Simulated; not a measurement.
# AlNi (Pm-3m): modes against uniaxial strain along [110]

Aim: how do the optical modes of AlNi (Pm-3m) shift and split under this strain?

Main program and level: unnamed code; DFT PBEsol, scalar-relativistic, plane waves, PAW; PAW set soft_1.

The database entry behind the starting cell differs from later determinations by our own check (about 0.2 % short), so it need not match the best structure at ambient conditions.

**1. Starting point**

Symmetry: Pm-3m, No. 221, cubic system. The conventional cell has a = 2.881 Å, b = 2.881 Å, c = 2.881 Å, α = 90.00°, β = 90.00°, γ = 90.00°. Al has 8 Ni at 2.50 Å nearest. Ni has 8 Al at 2.50 Å nearest. Farther neighbours are not listed.

**2. Bringing the structure to rest**

The cell and atoms are relaxed, since residual forces and stress would shift the frequencies.

Input file input.yaml:

```yaml
crystal:
  lattice:
    - [2.881, 0.0, 0.0]
    - [0.0, 2.881, 0.0]
    - [0.0, 0.0, 2.881]
  atoms:
    - { symbol: Al, position: [0.0, 0.0, 0.0] }
    - { symbol: Ni, position: [0.5, 0.5, 0.5] }
kpoints:
  mp_grid: { grid: [14, 14, 14] }
hamiltonian:
  xc: pbesol
  pseudopotentials: { kind: paw, paw: { folder: soft_1 }, xc_functional: pbe }
scf:
  occupations: { method: gaussian, width: 0.1 }
output:
  forces: true
  stress: true
  eigenvalues: true
  write_density: true
  write_potential: true
  elf: true
  volumetric_format: npy
relax:
  adjacent_minimum: "off"
  f_tol: 0.005
  max_steps: 80
  cell: { stress_tol: 0.05 }
```

On the command line:

```sh
$ dft run input.yaml --threads 4 --pin off --max-ram 10240MiB --backend cpu --events-out ev --progress --plain --runs-dir out
```

Numbers of over 12 decimals in the logs are rounded to 6 here.

Output:

```text
Engine: dft, x86_64-unknown-linux-gnu
Pseudopotentials: kind: paw
Pseudopotential: Al, paw, valence charge 3, recommended cutoff 420 eV (normal), soft_1/Al.paw
Pseudopotential: Ni, paw, valence charge 18, recommended cutoff 420 eV (normal), soft_1/Ni.paw
Functional definition: PBEsol
  exchange = pbesol_x
  correlation = pbesol_c
Crystal: 2 atoms, lattice volume = 23.913 Å³
Basis set: ecut = 420 eV, 461 PW (Γ), exchange–correlation on 40×40×40 points (8 copies of the dense FFT grid, shifted against one another)
Bands: 15, of which v1, the nominal top of the filled ones, is band 11 counted from 1 (10 counted from 0)
Symmetry: 48 space group operations
Space group: Pm-3m (ITA 221), of the structure as read, at distance tolerance 2.9e-5 Å
k-points: 120 of 2744
Non-local potential: Al, projectors of the file, l = 0: 2, l = 1: 2, l = 2: 1
Non-local potential: Ni, projectors of the file, l = 0: 3, l = 1: 2, l = 2: 3, l = 3: 1
PAW form: soft (Blöchl's): semilocal exchange-correlation on the pseudo side does not see the compensation charge
PAW frozen core: Al, regenerated for the run's functional, and the local potential with it (the file was generated under x = pbe(κ = 0.804, μ = 0.219515), c = pbe(β = 0.066725))
PAW frozen core: Ni, regenerated for the run's functional, and the local potential with it (the file was generated under x = pbe(κ = 0.804, μ = 0.219515), c = pbe(β = 0.066725))
PAW one-centre angular grid: Al, 110 points (default); XC on 64 Gauss nodes
PAW one-centre angular grid: Ni, 590 points (default); XC on 64 Gauss nodes
Initial density: superposition of atomic densities (chi_scale 0.1, normalization cell, long waves kept (reshape's long-wave potential 0.00 eV rms))
Initial wavefunctions: pseudopotential atomic-orbital guess
Functional: x = pbesol(κ = 0.804, μ = 0.123457), c = pbesol(β = 0.046)
SCF iter   1: F=—  HF=-6331.244153 eV  |F-HF|=—  |Δ(HF+E_count)|=         —  Δρ=8.10e-2  dr2=1.57e0  ethr=3.10e-3  ⟨swp⟩=4.1  Hψ=8024  notcnv=0
preconditioner: auto → none  [metal: Δε(μ)=0.060 eV  Ē_g=10.131 eV  σ=0.100 eV  W_gap=0.33  n_scr=6 (ndim 8)  ℏωp=27.4 eV  f_vac=0.000  D(μ)=0.85/eV (n_scr^D=6)  sad-step TF]
SCF iter   2: F=—  HF=-6331.084661 eV  |F-HF|=—  |Δ(HF+E_count)|=   1.59e-1  Δρ=5.90e-2  dr2=9.06e-1  ethr=3.10e-3  ⟨swp⟩=2.0  Hψ=3230  notcnv=0  defer=52
SCF iter   3: F=—  HF=-6330.890423 eV  |F-HF|=—  |Δ(HF+E_count)|=   1.94e-1  Δρ=2.39e-2  dr2=1.21e-1  ethr=3.10e-3  ⟨swp⟩=2.0  Hψ=2295  notcnv=0  defer=52
SCF iter   4: F=—  HF=-6330.870070 eV  |F-HF|=—  |Δ(HF+E_count)|=   2.04e-2  Δρ=5.24e-3  dr2=3.88e-3  ethr=5.75e-4  ⟨swp⟩=2.1  Hψ=3202  notcnv=0  defer=49
SCF iter   5: F=—  HF=-6330.869885 eV  |F-HF|=—  |Δ(HF+E_count)|=   1.85e-4  Δρ=4.62e-4  dr2=2.27e-5  ethr=1.85e-5  ⟨swp⟩=2.3  Hψ=2429  notcnv=0  defer=49
SCF iter   6: F=—  HF=-6330.869877 eV  |F-HF|=—  |Δ(HF+E_count)|=   8.21e-6  Δρ=9.65e-5  dr2=1.21e-6  ethr=1.08e-7  ⟨swp⟩=2.0  Hψ=3015  notcnv=0  defer=49
SCF iter   7: F=-6330.869877 eV  HF=-6330.869877 eV  |F-HF|=2.38e-8  |Δ(HF+E_count)|=   1.35e-7  Δρ=1.06e-5  dr2=1.76e-8  ethr=4.76e-10  ⟨swp⟩=9.7  Hψ=12227  notcnv=0
SCF 1 converged in 7 iterations: F = -6330.869877 eV  dr2 = 1.76e-8
  greatest PAW one-centre occupation: 1.001 electrons in one spin orbital (limit 2), on the Ni atom at site 1 (counted from 0), in its partial waves of l = 1
relax step   1: F+E_penalty+E_count = -6330.86987662 eV  Δ(F+E_penalty+E_count) = +0.000e0 eV  max|allowed force component| = 1.262e-29 eV/Å  Δτ_max = 0.0000 Å  P = -3.283 GPa  Ω = 23.913 Å³  (7 SCF iters, dr2 threshold 1.00e-7 eV, accepted)
Crystal: 2 atoms, lattice volume = 23.625 Å³
Initial density: handed on by an earlier stage of this run
Initial wavefunctions: those handed on with the density
iter 1 solved again at ethr=3.70e-6 eV; its pass at ethr=3.10e-3 eV (dr2=7.78e-4 eV) is discarded
SCF iter   1: F=—  HF=-6330.874205 eV  |F-HF|=—  |Δ(HF+E_count)|=         —  Δρ=2.24e-3  dr2=7.60e-4  ethr=3.70e-6  ⟨swp⟩=2.1  Hψ=10156  notcnv=0
preconditioner: auto → none  [metal: Δε(μ)=0.008 eV  Ē_g=9.741 eV  σ=0.100 eV  W_gap=0.05  n_scr=6 (ndim 8)  ℏωp=27.5 eV  f_vac=0.000  D(μ)=1.03/eV (n_scr^D=6)]
SCF iter   2: F=—  HF=-6330.874100 eV  |F-HF|=—  |Δ(HF+E_count)|=   1.06e-4  Δρ=3.51e-4  dr2=2.45e-5  ethr=3.62e-6  ⟨swp⟩=1.2  Hψ=1876  notcnv=0
SCF iter   3: F=—  HF=-6330.874100 eV  |F-HF|=—  |Δ(HF+E_count)|=   4.49e-7  Δρ=6.97e-5  dr2=8.14e-7  ethr=1.16e-7  ⟨swp⟩=1.8  Hψ=2288  notcnv=0
iter 4 did not close the SCF: its close was put off for the readings that it lacked (scf_convergence_deferred on its scf_iter line)
SCF iter   4: F=-6330.874100 eV  HF=-6330.874100 eV  |F-HF|=1.72e-9  |Δ(HF+E_count)|=   3.31e-7  Δρ=2.02e-5  dr2=4.35e-8  ethr=3.88e-9  ⟨swp⟩=2.0  Hψ=2592  notcnv=0
iter 5 did not close the SCF: its close was put off for the readings that it lacked (scf_convergence_deferred on its scf_iter line)
SCF iter   5: F=-6330.874100 eV  HF=-6330.874100 eV  |F-HF|=8.73e-11  |Δ(HF+E_count)|=   8.60e-9  Δρ=1.88e-6  dr2=3.59e-10  ethr=2.07e-10  ⟨swp⟩=1.2  Hψ=1828  notcnv=0
SCF iter   6: F=-6330.874100 eV  HF=-6330.874100 eV  |F-HF|=9.09e-13  |Δ(HF+E_count)|=  5.09e-11  Δρ=5.18e-8  dr2=2.86e-13  ethr=1.71e-12  ⟨swp⟩=4.0  Hψ=8167  notcnv=0
SCF 2 converged in 6 iterations: F = -6330.874100 eV  dr2 = 2.86e-13
relax step   2: F+E_penalty+E_count = -6330.87409967 eV  Δ(F+E_penalty+E_count) = -4.223e-3 eV  max|allowed force component| = 2.104e-30 eV/Å  Δτ_max = 0.0000 Å  P = -1.310 GPa  Ω = 23.625 Å³  energy of the carried Pulay correction = +7.983e-5 eV  (6 SCF iters, dr2 threshold 2.00e-7 eV, accepted)
Crystal: 2 atoms, lattice volume = 23.438 Å³
iter 1 solved again at ethr=1.61e-6 eV; its pass at ethr=3.10e-3 eV (dr2=3.38e-4 eV) is discarded
SCF iter   1: F=—  HF=-6330.874943 eV  |F-HF|=—  |Δ(HF+E_count)|=         —  Δρ=1.49e-3  dr2=3.36e-4  ethr=1.61e-6  ⟨swp⟩=2.1  Hψ=10062  notcnv=0
preconditioner: auto → none  [metal: Δε(μ)=0.009 eV  Ē_g=9.808 eV  σ=0.100 eV  W_gap=0.05  n_scr=6 (ndim 8)  ℏωp=27.7 eV  f_vac=0.000  D(μ)=1.02/eV (n_scr^D=6)]
SCF iter   2: F=—  HF=-6330.874896 eV  |F-HF|=—  |Δ(HF+E_count)|=   4.72e-5  Δρ=2.35e-4  dr2=1.09e-5  ethr=1.60e-6  ⟨swp⟩=1.2  Hψ=1873  notcnv=0
SCF iter   3: F=—  HF=-6330.874897 eV  |F-HF|=—  |Δ(HF+E_count)|=   1.00e-6  Δρ=4.50e-5  dr2=3.14e-7  ethr=5.21e-8  ⟨swp⟩=1.9  Hψ=2353  notcnv=0
iter 4 did not close the SCF: its close was put off for the readings that it lacked (scf_convergence_deferred on its scf_iter line)
SCF iter   4: F=-6330.874897 eV  HF=-6330.874897 eV  |F-HF|=2.32e-9  |Δ(HF+E_count)|=   1.34e-7  Δρ=1.24e-5  dr2=1.58e-8  ethr=1.49e-9  ⟨swp⟩=2.0  Hψ=2645  notcnv=0
iter 5 did not close the SCF: its close was put off for the readings that it lacked (scf_convergence_deferred on its scf_iter line)
SCF iter   5: F=-6330.874897 eV  HF=-6330.874897 eV  |F-HF|=2.47e-10  |Δ(HF+E_count)|=   4.10e-9  Δρ=1.97e-6  dr2=4.00e-10  ethr=7.55e-11  ⟨swp⟩=1.2  Hψ=1838  notcnv=0
SCF iter   6: F=-6330.874897 eV  HF=-6330.874897 eV  |F-HF|=0.00e0  |Δ(HF+E_count)|=  2.18e-11  Δρ=3.94e-8  dr2=1.82e-13  ethr=1.90e-12  ⟨swp⟩=3.9  Hψ=8161  notcnv=0
SCF 3 converged in 6 iterations: F = -6330.874897 eV  dr2 = 1.82e-13
relax step   3: F+E_penalty+E_count = -6330.87489653 eV  Δ(F+E_penalty+E_count) = -7.969e-4 eV  max|allowed force component| = 6.294e-30 eV/Å  Δτ_max = 0.0000 Å  P = +0.045 GPa  Ω = 23.438 Å³  energy of the carried Pulay correction = +1.323e-4 eV  (6 SCF iters, dr2 threshold 2.00e-7 eV, accepted)
Initial wavefunctions: pseudopotential atomic-orbital guess (no wavefunctions were taken with the density)
iter 1 solved again at ethr=7.62e-9 eV; its pass at ethr=3.10e-3 eV (dr2=1.60e-6 eV) is discarded
SCF iter   1: F=—  HF=-6330.874766 eV  |F-HF|=—  |Δ(HF+E_count)|=         —  Δρ=2.19e-5  dr2=1.99e-8  ethr=7.62e-9  ⟨swp⟩=3.0  Hψ=13654  notcnv=0
preconditioner: auto → none  [metal: Δε(μ)=0.009 eV  Ē_g=9.813 eV  σ=0.100 eV  W_gap=0.05  n_scr=6 (ndim 8)  ℏωp=27.7 eV  f_vac=0.000  D(μ)=1.02/eV (n_scr^D=6)]
SCF iter   2: F=—  HF=-6330.874767 eV  |F-HF|=—  |Δ(HF+E_count)|=   1.33e-6  Δρ=1.57e-5  dr2=2.32e-8  ethr=9.48e-11  ⟨swp⟩=2.0  Hψ=3062  notcnv=0
SCF iter   3: F=—  HF=-6330.874767 eV  |F-HF|=—  |Δ(HF+E_count)|=   5.87e-9  Δρ=5.86e-6  dr2=3.98e-9  ethr=9.48e-11  ⟨swp⟩=1.6  Hψ=2420  notcnv=0
SCF iter   4: F=—  HF=-6330.874767 eV  |F-HF|=—  |Δ(HF+E_count)|=  8.15e-10  Δρ=6.13e-7  dr2=3.97e-11  ethr=1.89e-11  ⟨swp⟩=2.3  Hψ=2550  notcnv=0
iter 5 did not close the SCF: its close was put off for the readings that it lacked (scf_convergence_deferred on its scf_iter line)
SCF iter   5: F=-6330.874767 eV  HF=-6330.874767 eV  |F-HF|=3.64e-12  |Δ(HF+E_count)|=  1.09e-11  Δρ=6.38e-8  dr2=4.36e-13  ethr=1.00e-12  ⟨swp⟩=1.0  Hψ=1800  notcnv=0
SCF iter   6: F=-6330.874767 eV  HF=-6330.874767 eV  |F-HF|=9.09e-13  |Δ(HF+E_count)|=    0.00e0  Δρ=1.25e-8  dr2=1.66e-14  ethr=1.00e-12  ⟨swp⟩=3.0  Hψ=6531  notcnv=0
SCF 4 converged in 6 iterations: F = -6330.874767 eV  dr2 = 1.66e-14
relax step   4: F+E_penalty+E_count = -6330.87476693 eV  Δ(F+E_penalty+E_count) = +1.296e-4 eV  max|allowed force component| = 3.599e-30 eV/Å  Δτ_max = 0.0000 Å  P = +0.042 GPa  Ω = 23.438 Å³  stress off target by 4.18e-2 GPa  SCF on the basis re-selected at this cell (its energy is not comparable with the rows above)  (6 SCF iters)
basis re-selected at this cell: Δ(F+E_penalty+E_count) = +1.296e-4 eV, ΔP = -0.003 GPa vs the last step (what re-selecting the basis moved, of the pressure what is left beyond the Pulay correction that the steps carried, after the strain that the cell walked since its last selection, with what the two solves' SCF thresholds leave and, on support functions, any second-order correction that the steps lacked; it is no m [...]
SCF converged after 6 iterations
Free energy (F): -6330.874767 eV
Harris-Foulkes:  -6330.874767 eV  (|F-HF|=9.09e-13)
Internal energy: -6330.869674 eV  (E = F + TS)
E sigma→0 (E₀):  -6330.872220 eV
Entropy (-TS):   -0.005093 eV (-2.547 meV/atom)
Fermi energy:    14.057237 eV
--- Per-component energies (eV) ---
  E_band       = -333.829782
  E_kinetic    = 369.140224
  E_local      = -3718.717780  (includes V_loc(G=0)·N_el)
  E_nonlocal   = -105.507255
  E_hartree    = 1951.442589
  E_xc         = -151.755537
  E_vxc        = -177.579108  (∫ρ·V_xc dr)
  E_paw        = -2080.783194  (= ΣΔE_a)
  E_vpaw       = -604.051800  (= ΣTr[D̂ρ^β])
  E_aug_tail   = 0.000752  (compensation charges beyond the density's cutoff)
  E_ewald      = -2594.905901
  E_core_change = 0.216428  (= ΣΔE_core)
  E_smearing   = -0.005093  (= −TS)
  E_closure    = -0.000000  (closes the sum)
  Σ components = -6330.874767   (vs F -6330.874767, Δ=0.00e0)
--- Forces (eV/Å), atoms counted from 1 ---
  atom   1  Al     0.00000000    -0.00000000     0.00000000
  atom   2  Ni    -0.00000000     0.00000000     0.00000000
  max |Σ_I F_I| component: 7.53e-30 eV/Å
--- Stress (GPa, compression-positive) ---
        0.041752       0.000000      -0.000000
        0.000000       0.041752      -0.000000
       -0.000000      -0.000000       0.041752
  P = ⅓ Tr σ = 0.0418 GPa (0.418 kbar)
--- Band table (eV; the first three rows and the last of 120) ---
  k-point 0: bands = [... 7 lower, 12.5098, 12.5098, 12.5098, 19.6367, 19.6367, 19.6367, 22.2636, 22.2636]
  k-point 1: bands = [... 7 lower, 12.4673, 12.4673, 12.5143, 18.6531, 19.7627, 19.7627, 22.2671, 23.1538]
  k-point 2: bands = [... 7 lower, 12.3526, 12.3526, 12.5271, 17.0463, 20.1283, 20.1283, 22.2774, 24.4375]
  k-point 119: bands = [... 7 lower, 13.0873, 13.0873, 16.0087, 16.0087, 16.0087, 17.9769, 18.6545, 18.6545]
--- Relaxed structure (3 steps of the walk, 3 accepted, 1 SCFs on fresh bases) ---
  F+E_penalty+E_count = -6330.87476693 eV   max|allowed force component| = 3.599e-30 eV/Å   (the final SCF, on the basis selected at the relaxed cell)
  cell:  # Å, volume = 23.4379 Å³
    - [2.861802, 0, 0]
    - [0.0, 2.861802, 0.0]
    - [0, 0.0, 2.861802]
  atoms:
    - { symbol: Al, position: [0, 0, 0] }
    - { symbol: Ni, position: [0.5, 0.5, 0.5] }
```

Run time: 3.1 s. Hardware: 4 threads of Intel Xeon Platinum 8488C (Sapphire Rapids), shared host; peak memory 0.38 GiB.

This run has no spin polarisation, although Ni can carry a moment.

The steps of the relaxation:

```tsv
step	energy less that of the first step (eV)	largest force component (eV/Å)	pressure (GPa)	volume (Å³)
1	0.0000	0.0000	-3.28	23.91
2	-0.0042	0.0000	-1.31	23.63
3	-0.0050	0.0000	0.04	23.44
4*	-0.0049	0.0000	0.04	23.44
```

Relaxation steps marked * repeat the geometry before them on a plane-wave basis chosen anew for their cell, so energy and pressure can jump there.

Forces are held to the 48 operations that the run works with; a distortion that breaks them can't arise in this run.

```tsv
conventional cell, symmetrised	before	after	change
a (Å)	2.881	2.862	-0.7 %
b (Å)	2.881	2.862	-0.7 %
c (Å)	2.881	2.862	-0.7 %
volume (Å³/atom)	11.96	11.72	-2.0 %
```

The relaxed structure:

```xyz
2
Lattice="2.8618 0.0000 0.0000 0.0000 2.8618 0.0000 0.0000 0.0000 2.8618" Properties=species:S:1:pos:R:3 pbc="T T T"
Al    0.0000    0.0000    0.0000
Ni    1.4309    1.4309    1.4309
```

This step gave:

| Item | Value |
| --- | --- |
| pressure | 0.04175 GPa |
| volume per atom | 11.72 Å³ |
| gap on the k-mesh | 0 eV |

Valence density in the ac plane at fractional y = 0.000, with atoms of Al within 0.2 Å of it. It is the smooth field of the valence electrons, not physical close to the nuclei.

Ten even steps from '_' (0.05 e/Å³) to '@' (0.25 e/Å³):
```
____..==##@@@@%%%%@@@@##==..__
....--**%%@@@@%%%%@@@@%%**--..
====**%%@@@@@@@@@@@@@@@@%%**==
####%%@@@@@@@@@@@@@@@@@@@@%%##
%%@@@@@@@@@@@@@@@@@@@@@@@@@@@@
%%@@@@@@@@@@@@@@@@@@@@@@@@@@@@
%%%%%%@@@@@@@@@@@@@@@@@@@@%%%%
%%%%%%@@@@@@@@@@@@@@@@@@@@%%%%
%%@@@@@@@@@@@@@@@@@@@@@@@@@@@@
%%@@@@@@@@@@@@@@@@@@@@@@@@@@@@
####%%@@@@@@@@@@@@@@@@@@@@%%##
====**%%@@@@@@@@@@@@@@@@%%**==
....--**%%@@@@%%%%@@@@%%**--..
____..==##@@@@%%%%@@@@##==..__
____..==##%%%%%%%%%%%%##==..__
```
Columns run along a (2.9 Å), rows up along c (2.9 Å). Atoms in or near the plane, at fractional coordinates: Al at (0.00, 0.00).

ELF in the ac plane at fractional y = 0.000, with atoms of Al within 0.2 Å of it. It is the smooth field of the valence electrons, not physical close to the nuclei.

Values, 15 rows by 15 columns:
```
0.19 0.05 0.02 0.10 0.31 0.47 0.50 0.49 0.49 0.50 0.47 0.31 0.10 0.02 0.05
0.00 0.02 0.06 0.21 0.41 0.50 0.50 0.48 0.48 0.50 0.50 0.41 0.21 0.06 0.02
0.08 0.10 0.21 0.38 0.49 0.51 0.49 0.46 0.46 0.49 0.51 0.49 0.38 0.21 0.10
0.27 0.31 0.41 0.49 0.51 0.49 0.45 0.43 0.43 0.45 0.49 0.51 0.49 0.41 0.31
0.45 0.47 0.50 0.51 0.49 0.45 0.41 0.39 0.39 0.41 0.45 0.49 0.51 0.50 0.47
0.50 0.50 0.50 0.49 0.45 0.41 0.38 0.36 0.36 0.38 0.41 0.45 0.49 0.50 0.50
0.50 0.49 0.48 0.46 0.43 0.39 0.36 0.34 0.34 0.36 0.39 0.43 0.46 0.48 0.49
0.50 0.49 0.48 0.46 0.43 0.39 0.36 0.34 0.34 0.36 0.39 0.43 0.46 0.48 0.49
0.50 0.50 0.50 0.49 0.45 0.41 0.38 0.36 0.36 0.38 0.41 0.45 0.49 0.50 0.50
0.45 0.47 0.50 0.51 0.49 0.45 0.41 0.39 0.39 0.41 0.45 0.49 0.51 0.50 0.47
0.27 0.31 0.41 0.49 0.51 0.49 0.45 0.43 0.43 0.45 0.49 0.51 0.49 0.41 0.31
0.08 0.10 0.21 0.38 0.49 0.51 0.49 0.46 0.46 0.49 0.51 0.49 0.38 0.21 0.10
0.00 0.02 0.06 0.21 0.41 0.50 0.50 0.48 0.48 0.50 0.50 0.41 0.21 0.06 0.02
0.19 0.05 0.02 0.10 0.31 0.47 0.50 0.49 0.49 0.50 0.47 0.31 0.10 0.02 0.05
0.69 0.19 0.00 0.08 0.27 0.45 0.50 0.50 0.50 0.50 0.45 0.27 0.08 0.00 0.19
```
Columns run along a (2.9 Å), rows up along c (2.9 Å). Atoms in or near the plane, at fractional coordinates: Al at (0.00, 0.00).

Electrostatic potential energy in the ac plane at fractional y = 0.000, with atoms of Al within 0.2 Å of it. With pseudopotentials it is smooth inside the atoms' cores, unlike the true potential.

Ten even steps from '0' (-3 eV) to '9' (26 eV):
```
994002455420049
541003555530014
100024566542000
000245566554200
223455666655432
445556666665554
555666666666655
555666666666655
445556666665554
223455666655432
000245566554200
100024566542000
541003555530014
994002455420049
995102455420159
```
Columns run along a (2.9 Å; values clipped at the 3rd and 97th percentile), rows up along c (2.9 Å). Atoms in or near the plane, at fractional coordinates: Al at (0.00, 0.00).

In this step the volume went from 11.96 to 11.72 Å³/atom.

**3. Tight relaxation**

Phonons need small forces and stress, so the relaxation is finished with tight tolerances on 16×16×16 k points.

Input file input.yaml:

```yaml
crystal:
  lattice:
    - [2.8618020452, 0.0, 0.0]
    - [0.0, 2.8618020452, 0.0]
    - [0.0, 0.0, 2.8618020452]
  atoms:
    - { symbol: Al, position: [0.0, 0.0, 0.0] }
    - { symbol: Ni, position: [0.5, 0.5, 0.5] }
kpoints:
  mp_grid: { grid: [16, 16, 16] }
hamiltonian:
  xc: pbesol
  pseudopotentials: { kind: paw, paw: { folder: soft_1 }, xc_functional: pbe }
scf:
  occupations: { method: methfessel_paxton, width: 0.2 }
output:
  forces: true
  stress: true
  eigenvalues: true
relax:
  adjacent_minimum: "off"
  f_tol: 0.001
  max_steps: 60
  cell: { stress_tol: 0.01 }
```

Output:

```text
[...]
Crystal: 2 atoms, lattice volume = 23.438 Å³
Basis set: ecut = 420 eV, 461 PW (Γ), exchange–correlation on 40×40×40 points (8 copies of the dense FFT grid, shifted against one another)
Bands: 15, of which v1, the nominal top of the filled ones, is band 11 counted from 1 (10 counted from 0)
Symmetry: 48 space group operations
[...]
k-points: 165 of 4096
[...]
k-point 164: bands = [... 7 lower, 13.0928, 13.0928, 16.0103, 16.0103, 16.0103, 17.9775, 18.6572, 18.6572]
--- Relaxed structure (2 steps of the walk, 2 accepted, 1 SCFs on fresh bases) ---
[...]
cell:  # Å, volume = 23.4364 Å³
    - [2.861739, 0.0, 0]
    - [0.0, 2.861739, 0.0]
    - [0, 0.0, 2.861739]
  atoms:
    - { symbol: Al, position: [0, 0, 0] }
    - { symbol: Ni, position: [0.5, 0.5, 0.5] }
[key lines of the parts left out:]
SCF converged after 4 iterations
Free energy (F): -6330.874466 eV
Fermi energy:    14.083151 eV
P = ⅓ Tr σ = -0.0089 GPa (-0.089 kbar)
```

Elapsed: 2.6 s, on 4 threads; peak memory 0.4 GiB.

Little changed from the start: no atom moved by 0.005 Å and no cell edge by 0.1 %.

Numbers from this step:

* pressure: -0.008878 GPa

The forces vanish by symmetry and the pressure is -0.009 GPa, within the tolerances set. The cell now holds 11.72 Å³/atom.

(Continued in part 2 of 2.)

[Logs are printed without paths, hosts, clocks, repeated set-up lines and the standing remarks that a program may print on its own settings, such as how far it seeks lower states.]

[Hosts, paths, dates, database ids (printed as entryN), source tags and the programs' standing remarks are cut or masked in the printed files.]
